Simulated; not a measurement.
# Localised basis functions on ionic liquid ethylammonium methanesulfonate on Au(111) at 450 K (112 atoms), part 2 of 3

Aim: test how closely localised support functions follow the reference on ionic liquid ethylammonium methanesulfonate on Au(111) at 450 K (112 atoms), and at what cost. A setting counts as converged where the r.m.s. difference of forces stays under 1 % of the r.m.s. force.

Kohn-Sham DFT, PBE+D4, PAW (set soft_2, large core), plane waves.

The cell: 36 Au, 12 C, 4 N, 44 H, 4 S and 12 O. The network of contacts between molecules at the start is that of the classical potential that made the cell. The levels lack spin–orbit coupling.

So far. Step 3 (Support functions low): Forces differ from the reference by 5.2 meV/Å r.m.s., 0.53 % of their size, within a tolerance of 1 %; the energy by -3.6 meV/atom.

### 4. Support functions medium

With localised support functions most steps grow linearly with size, though the diagonalisation grows faster unless the density matrix is cut; this run measures error and cost at this size. Besides, the program derives a nominal cutoff of 464 eV for this run, against the reference's 420.

This step: Kohn-Sham DFT, PBE+D4, PAW (set soft_2, large core), localised support functions (medium).

input.yaml

```yaml
crystal:
  lattice:
    - [8.65499, 0.0, 0.0]
    - [0.0, 9.99392, 0.0]
    - [0.0, 0.0, 16.06857]
  atoms:
    [... the 112 atom lines of step 2 ...]
kpoints:
  mp_grid: { grid: [2, 2, 1] }
hamiltonian:
  xc: pbe
  dispersion: d4
  pseudopotentials: { kind: paw, core: large }
scf:
  occupations: { method: gaussian, width: 0.05 }
  eigensolver: { kind: { support_functions: { accuracy: medium } } }
  mixing: { beta: 0.4 }
  max_iter: 150
output:
  forces: true
  eigenvalues: true
```

Command:

```sh
$ dft run input.yaml --threads 8 --pin off --max-ram 15872MiB --backend cpu --events-out ev --progress --plain --runs-dir out
```

Numbers of over 12 decimals in the logs are rounded to 6 here.

The log of the run:

```text
[...]
Warning: basis.ecutwfc = 464 eV, auto-derived: no grid that the accuracy of the support functions lays serves the files at the lower one that their records recommend; a deck with other species or settings can derive another value
[...]
Crystal: 112 atoms, lattice volume = 1389.888 Å³
Basis set: ecut = 464 eV, 31509 PW (Γ), exchange–correlation on 128×150×240 points (8 copies of the dense FFT grid, shifted against one another)
Bands: 363, of which v1, the nominal top of the filled ones, is band 302 counted from 1 (301 counted from 0)
Symmetry: 1 space group operations
k-points: 4
[...]
SCF iter   1: F=—  HF=-397341.358285 eV  |F-HF|=—  |Δ(HF+E_count)|=         —  Δρ=1.87e-1  dr2=3.56e3  ethr=1.00e-1
[...]
SCF iter  39: F=—  HF=-397295.211378 eV  |F-HF|=—  |Δ(HF+E_count)|=   6.37e-7  Δρ=8.92e-6  dr2=3.65e-6  ethr=1.32e-9  κ⁻¹=2.4e-5(r=7)
SCF iter  40: F=-397295.211378 eV  HF=-397295.211378 eV  |F-HF|=7.02e-7  |Δ(HF+E_count)|=   1.81e-8  Δρ=5.95e-6  dr2=1.76e-6  ethr=6.04e-10
SCF 1 converged in 40 iterations: F = -397295.404167 eV  dr2 = 1.76e-6
[...]
SCF converged after 40 iterations
[...]
Free energy (F): -397295.404167 eV
[...]
Internal energy: -397295.360046 eV  (E = F + TS)
E sigma→0 (E₀):  -397295.382107 eV
Entropy (-TS):   -0.044121 eV (-0.394 meV/atom)
Fermi energy:    7.642565 eV
[...]
Σ components = -397295.404167   (vs F -397295.404167, Δ=0.00e0)
--- Forces (eV/Å), atoms counted from 1 ---
  atom   1  Au     0.02642195    -0.07655618    -0.26384032
  atom   2  Au     0.00831260     0.07424507    -0.20284766
  atom   3  Au    -0.03859231     0.10001312    -0.16834413
  atom   4  Au    -0.04762316    -0.01754521    -0.22285336
[...]
atom 112  H     -0.11887149    -0.61826049     0.12157267
  max |Σ_I F_I| component: 1.80e-2 eV/Å
--- Band table (eV) ---
[...]
```

It took 3.7 min on 8 threads of Arm Neoverse V1, shared host; peak memory 3.9 GiB.

Keys that differ from the reference: support_functions.accuracy = "medium", scf.max_iter = 150 and scf.mixing.beta = 0.4.

Forces differ from the reference by 5.2 meV/Å r.m.s., 0.53 % of their size, within a tolerance of 1 %; the energy by -3.6 meV/atom.

### 5. Support functions medium, radius 2.96 Å

The radius confines each support function; a larger one gives more freedom and more work per atom.

Changes to input.yaml since step 4:

```diff
@@ -15,3 +15,3 @@
   occupations: { method: gaussian, width: 0.05 }
-  eigensolver: { kind: { support_functions: { accuracy: medium } } }
+  eigensolver: { kind: { support_functions: { accuracy: medium, radius: 2.96 } } }
   mixing: { beta: 0.4 }
```

The log of the run:

```text
Warning: scf.eigensolver.kind.support_functions: disabling space-group detection — the functions' gradient is summed over unrotated k-points, so no spatial operation reduces the k-mesh or symmetrises the density; time reversal is kept, so that k and −k are solved as one point where they differ and the mesh holds both, and exact exchange and, on two spinor components, a DFT+U term hold to it where the run has them: [...]
Warning: basis.ecutwfc = 464 eV, auto-derived: no grid that the accuracy of the support functions lays serves the files at the lower one that their records recommend; a deck with other species or settings can derive another value
settings of this run that can trade accuracy for cost: scf.eigensolver.kind.support_functions [...]
Engine: dft, aarch64-unknown-linux-gnu
Pseudopotentials: kind: paw
Pseudopotential: Au, paw, valence charge 11, recommended cutoff 420 eV (normal), Au.paw#standard-large-core
Pseudopotential: C, paw, valence charge 4, recommended cutoff 420 eV (normal), C.paw
Pseudopotential: N, paw, valence charge 5, recommended cutoff 420 eV (normal), N.paw
Pseudopotential: H, paw, valence charge 1, recommended cutoff 420 eV (normal), H.paw
Pseudopotential: S, paw, valence charge 6, recommended cutoff 420 eV (normal), S.paw
Pseudopotential: O, paw, valence charge 6, recommended cutoff 420 eV (normal), O.paw
[... 5 lines on functional and potentials left out ...]
Error: SCF: the radius of support functions is under 3.32 Å, the least for these sites at the functions' level (scf.eigensolver.kind.support_functions.accuracy). Use scf.eigensolver.kind: auto, or type scf.eigensolver.kind.support_functions.radius at least as long, [...]
```

Wall time 6.3 s (8 threads); peak memory 0.43 GiB.

The program refuses radii under 3.32 Å for these atoms at this level.

### 6. Support functions medium, radius 3.38 Å

The radius confines each support function; a larger one gives more freedom and more work per atom. Besides, the program derives a nominal cutoff of 464 eV for this run, against the reference's 420.

input.yaml, the sections that differ from step 5:

```yaml
scf:
  occupations: { method: gaussian, width: 0.05 }
  eigensolver: { kind: { support_functions: { accuracy: medium, radius: 3.38 } } }
  mixing: { beta: 0.4 }
  max_iter: 150
# crystal, kpoints, hamiltonian, output: as in step 5
```

The log of the run:

```text
[...]
Crystal: 112 atoms, lattice volume = 1389.888 Å³
Basis set: ecut = 464 eV, 31509 PW (Γ), exchange–correlation on 128×150×240 points (8 copies of the dense FFT grid, shifted against one another)
Bands: 363, of which v1, the nominal top of the filled ones, is band 302 counted from 1 (301 counted from 0)
Symmetry: 1 space group operations
k-points: 4
[...]
Eigensolver: Support functions (medium, 48×60×90 points, laid for a spacing of at most 0.183426 Å, radius 3.380000 Å, 2 sites without an atom, 4 species' potentials softened for the grid, 5 wholly corrected for its errors in the mean over positions, 6 with the egg-box correction, energy correction by stochastic trace)
[...]
SCF iter   1: F=—  HF=-397339.265601 eV  |F-HF|=—  |Δ(HF+E_count)|=         —  Δρ=1.87e-1  dr2=3.56e3  ethr=1.00e-1
[...]
SCF iter  38: F=—  HF=-397294.882455 eV  |F-HF|=—  |Δ(HF+E_count)|=   1.39e-2  Δρ=8.62e-6  dr2=3.02e-6  ethr=7.13e-10  κ⁻¹=1.0e-4(r=7)
SCF iter  39: F=-397294.894905 eV  HF=-397294.894906 eV  |F-HF|=1.30e-6  |Δ(HF+E_count)|=   1.25e-2  Δρ=6.48e-6  dr2=1.99e-6  ethr=5.01e-10
SCF 1 converged in 39 iterations: F = -397295.402163 eV  dr2 = 1.99e-6
[...]
SCF converged after 39 iterations
[...]
Free energy (F): -397295.402163 eV
[...]
Internal energy: -397295.358672 eV  (E = F + TS)
E sigma→0 (E₀):  -397295.380418 eV
Entropy (-TS):   -0.043491 eV (-0.388 meV/atom)
Fermi energy:    7.643937 eV
[...]
Σ components = -397295.402163   (vs F -397295.402163, Δ=0.00e0)
--- Forces (eV/Å), atoms counted from 1 ---
  atom   1  Au     0.02564374    -0.07004028    -0.26419400
  atom   2  Au     0.01004766     0.07456422    -0.20500895
  atom   3  Au    -0.03240798     0.10246672    -0.17408870
  atom   4  Au    -0.04094020    -0.02073353    -0.21912478
[...]
atom 112  H     -0.11753825    -0.61920438     0.12079543
  max |Σ_I F_I| component: 2.19e-2 eV/Å
--- Band table (eV) ---
[...]
```

Elapsed: 3.4 min, on 8 threads; peak memory 3.6 GiB; 26 min of CPU time.

Keys that differ from the reference: support_functions.accuracy = "medium", support_functions.radius = 3.38, scf.max_iter = 150 and scf.mixing.beta = 0.4.

Forces differ from the reference by 6.1 meV/Å r.m.s., 0.62 % of their size, within a tolerance of 1 %; the energy by -3.6 meV/atom.

### 7. Changed: scf.algorithm = "density_mixing"

Changed here: scf.algorithm = "density_mixing".

This step: Kohn-Sham DFT, PBE+D4, PAW (set soft_2, large core), plane waves.

input.yaml, the sections that differ from step 6:

```yaml
scf:
  occupations: { method: gaussian, width: 0.05 }
  algorithm: density_mixing
output:
  forces: true
  stress: true
  populations: true
  dos:
    method: { smearing: { sigma: 0.08 } }
    de: 0.1
    projected:
      site_lists:
        Au: [Au]
        C: [C]
        H: [H]
        "N": ["N"]
        O: [O]
        solid: [0, 1, 2, 3, 4, 5, 6, 7, 8, 9, 10, 11, 12, 13, 14, 15, 16, 17, 18, 19, 20, 21, 22, 23, 24, 25, 26, 27, 28, 29, 30, 31, 32, 33, 34, 35]
        liquid: [36, 37, 38, 39, 40, 41, 42, 43, 44, 45, 46, 47, 48, 49, 50, 51, 52, 53, 54, 55, 56, 57, 58, 59, 60, 61, 62, 63, 64, 65, 66, 67, 68, 69, 70, 71, 72, 73, 74, 75, 76, 77, 78, 79, 80, 81, 82, 83, 84, 85, 86, 87, 88, 89, 90, 91, 92, 93, 94, 95, 96, 97, 98, 99, 100, 101, 102, 103, 104, 105, 106, 107, 108, 109, 110, 111]
  eigenvalues: true
# crystal, kpoints, hamiltonian: as in step 6
```

The log of the run:

```text
[...]
Crystal: 112 atoms, lattice volume = 1389.888 Å³
Basis set: ecut = 420 eV, 27165 PW (Γ), exchange–correlation on 120×144×216 points (8 copies of the dense FFT grid, shifted against one another)
Bands: 414, of which v1, the nominal top of the filled ones, is band 302 counted from 1 (301 counted from 0)
Symmetry: 1 space group operations
[...]
k-points: 4
[...]
SCF iter   1: F=—  HF=-397530.047039 eV  |F-HF|=—  |Δ(HF+E_count)|=         —  Δρ=2.11e-1  dr2=5.29e3  ethr=3.10e-3  ⟨swp⟩=6.2  Hψ=8618  notcnv=0  defer=273
[...]
SCF iter  23: F=—  HF=-397295.002103 eV  |F-HF|=—  |Δ(HF+E_count)|=   1.21e-8  Δρ=2.00e-6  dr2=1.33e-7  ethr=5.50e-11  ⟨swp⟩=2.0  Hψ=2443  notcnv=0  defer=411
SCF iter  24: F=-397295.002103 eV  HF=-397295.002103 eV  |F-HF|=5.49e-8  |Δ(HF+E_count)|=   1.05e-8  Δρ=1.37e-6  dr2=6.16e-8  ethr=1.66e-11  ⟨swp⟩=19.8  Hψ=12667  notcnv=0
SCF 1 converged in 24 iterations: F = -397295.002103 eV  dr2 = 6.16e-8
[...]
SCF converged after 24 iterations
Free energy (F): -397295.002103 eV
[...]
Internal energy: -397294.957461 eV  (E = F + TS)
E sigma→0 (E₀):  -397294.979782 eV
Entropy (-TS):   -0.044643 eV (-0.399 meV/atom)
Fermi energy:    7.642363 eV
[...]
Σ components = -397295.002103   (vs F -397295.002103, Δ=0.00e0)
--- Forces (eV/Å), atoms counted from 1 ---
  atom   1  Au     0.02804349    -0.07725371    -0.26302175
  atom   2  Au     0.01038025     0.07242547    -0.20248726
  atom   3  Au    -0.04024096     0.10150919    -0.16809771
  atom   4  Au    -0.04548725    -0.01572737    -0.21938034
[...]
atom 112  H     -0.12680566    -0.61145705     0.11678784
  max |Σ_I F_I| component: 8.14e-5 eV/Å
--- Stress (GPa, compression-positive) ---
        1.063267      -0.018644       0.322625
       -0.018644       1.218259      -0.436536
        0.322625      -0.436536       6.600868
  P = ⅓ Tr σ = 2.9608 GPa (29.608 kbar)
--- Band table (eV) ---
[...]
--- Löwdin populations: 112 sites ---
  site symbol       q [e]
     0     Au     10.9026
     1     Au     10.9153
     2     Au     10.9141
[...]
111      H      0.8011
  spilling = 0.012565 (of n_electrons = 604.000000)
```

Run time: 2.7 min. Hardware: 8 threads; peak memory 9.6 GiB.

Forces differ from the reference by 0 meV/Å r.m.s., 0 % of their size. The change had no effect here: energy, forces and cycles are those of the reference.

### 8. All settings compared

Differences are against the plane-wave reference (Kohn-Sham DFT, PBE+D4, PAW (set soft_2, large core), plane waves), whose r.m.s. force component is 0.988 eV/Å. Energies are set beside the reference only for runs with its functional, potentials and electron count. Times are for 8 threads of Arm Neoverse V1, shared host. The reference's time includes the DOS, ELF, the stress and grids, which some other runs skip.

```tsv
run	Δ force, r.m.s. (meV/Å)	share of r.m.s. force (%)	Δ energy (meV/atom)	Δ pressure (GPa)	cycles	time	host memory (GiB)
reference	-	-	-	-	24	2.8 min	9.7
support functions low	5.23	0.529	-3.56	-	35	3.2 min	3.6
support functions medium	5.19	0.526	-3.59	-	40	3.7 min	3.9
support functions medium, radius 3.38 Å	6.11	0.618	-3.57	-	39	3.4 min	3.6
scf.algorithm = "density_mixing"	0	0	0	0	24	2.7 min	9.6
```

### 9. The reference in detail

The comparisons rest on this run, so its electronic structure is set out here.

Neighbours are counted within 1.34 Å (H-C), 1.27 Å (H-N), 3.27 Å (Au-Au), 1.85 Å (C-C), 1.79 Å (C-N), 2.21 Å (C-S), 1.88 Å (O-S).

Length of the force by element and coordination:

```tsv
element	coordination	atoms	mean length of the force (eV/Å)	spread	least	most
Au	all	36	0.150	0.0983	0.0111	0.336
Au	9	24	0.205	0.0714	0.0725	0.336
Au	12	12	0.0386	0.0166	0.0111	0.0662
C	all	12	2.55	0.988	0.755	4.39
H	all	44	1.32	0.792	0.208	3.14
N	all	4	2.39	1.28	1.44	4.58
O	all	12	2.04	1.17	0.550	4.25
S	all	4	3.05	0.280	2.63	3.42
```

Löwdin charges by element and coordination (they lack the spilled electrons, 0.068 e an atom on average):

```tsv
element	coordination	atoms	mean charge (e)	spread	least	most
Au	all	36	0.116	0.0289	0.0682	0.160
Au	9	24	0.0984	0.0189	0.0682	0.138
Au	12	12	0.150	0.0053	0.140	0.160
C	all	12	-0.433	0.218	-0.709	-0.144
H	all	44	0.232	0.0692	0.151	0.362
N	all	4	-0.343	0.0068	-0.354	-0.336
O	all	12	-0.807	0.0124	-0.830	-0.784
S	all	4	2.37	0.0199	2.33	2.38
```

By region:

```tsv
region	atoms	mean length of the force (eV/Å)
solid	36	0.15
liquid	76	1.77
```

Density of states as counts of states in windows of 1 eV (from the Fermi level), total and the larger projections:

```tsv
from (eV)	to (eV)	total	solid	Au d	liquid	Au s	O p	C p
-18	-16	0.0	0.0	0.0	0.0	0.0	0.0	0.0
-16	-15	1.4	0.0	0.0	1.4	0.0	0.0	0.1
-15	-14	10.9	0.0	0.0	10.7	0.0	0.1	0.5
-14	-13	3.7	0.0	0.0	3.6	0.0	0.1	0.0
-13	-12	1.0	0.0	0.0	1.0	0.0	0.0	0.2
-12	-11	7.0	0.0	0.0	6.9	0.0	0.1	1.0
-11	-10	7.6	0.0	0.0	7.5	0.0	1.2	0.8
-10	-9	13.9	0.6	0.0	13.1	0.6	1.4	1.8
-9	-8	11.3	3.9	0.2	7.2	3.7	1.0	2.1
-8	-7	32.5	8.6	2.6	23.4	6.0	7.4	6.0
-7	-6	65.2	47.3	38.0	17.4	9.4	3.8	6.3
-6	-5	71.0	50.3	47.8	20.0	2.5	2.8	9.7
-5	-4	108.7	88.6	86.0	18.9	2.6	8.0	6.1
-4	-3	97.5	77.6	74.0	18.5	3.6	13.2	2.8
-3	-2	101.6	83.5	80.9	17.1	2.6	13.8	2.1
-2	-1	28.3	22.1	18.6	5.9	3.5	5.5	0.2
-1	0	10.6	9.2	3.9	0.4	5.3	0.1	0.1
0	1	14.5	11.0	3.2	0.4	7.8	0.1	0.1
1	2	12.2	6.5	1.5	0.5	5.0	0.0	0.1
2	3	9.5	4.4	0.6	0.6	3.7	0.0	0.1
3	4	15.2	7.8	0.9	1.9	6.9	0.1	0.3
4	5	19.9	2.8	0.4	5.9	2.4	0.2	1.1
```

Between -25 and -18 eV lie 32 more states.

Not all projections were asked for or kept, so they needn't add up to the total.

The levels nearest the highest filled one (over half full), pooled over k-points and spins:

```tsv
level less the highest filled one (eV)	occupation
-0.0167	1.64
-0.0147	1.61
-0.0138	1.60
-0.0097	1.53
-0.0019	1.39
0	1.35
0.0377	0.537
0.0664	0.153
0.0764	0.087
0.0803	0.068
0.100	0.017
0.108	0.009
```

Planar average of the electrostatic potential energy along the normal, with the Fermi level as zero, after a running mean with a triangular window 4 Å wide at its base:

```tsv
height (Å)	potential energy (eV)
0.0	-9.26
0.4	-9.76
0.9	-9.70
1.3	-9.73
1.8	-9.94
2.2	-10.10
2.7	-10.05
3.1	-9.82
3.6	-9.70
4.2	-9.75
4.6	-9.44
5.1	-8.10
5.5	-5.75
6.0	-3.17
6.4	-1.08
6.8	-0.05
7.3	-0.15
7.7	-0.78
8.2	-1.31
8.6	-1.53
9.1	-1.50
9.5	-1.30
10.0	-1.03
10.4	-0.83
10.9	-0.86
11.3	-1.09
11.8	-1.38
12.3	-1.65
12.8	-1.37
13.2	-0.65
13.7	-0.05
14.1	-0.33
14.6	-1.83
15.0	-4.25
15.5	-6.90
15.9	-8.86
```

[end of part 2 of 3]

[Logs are printed without paths, hosts, clocks, repeated set-up lines and the standing remarks that a program may print on its own settings, such as how far it seeks lower states.]

[Hosts, paths, dates, database ids (printed as entryN), source tags and the programs' standing remarks are cut or masked in the printed files.]
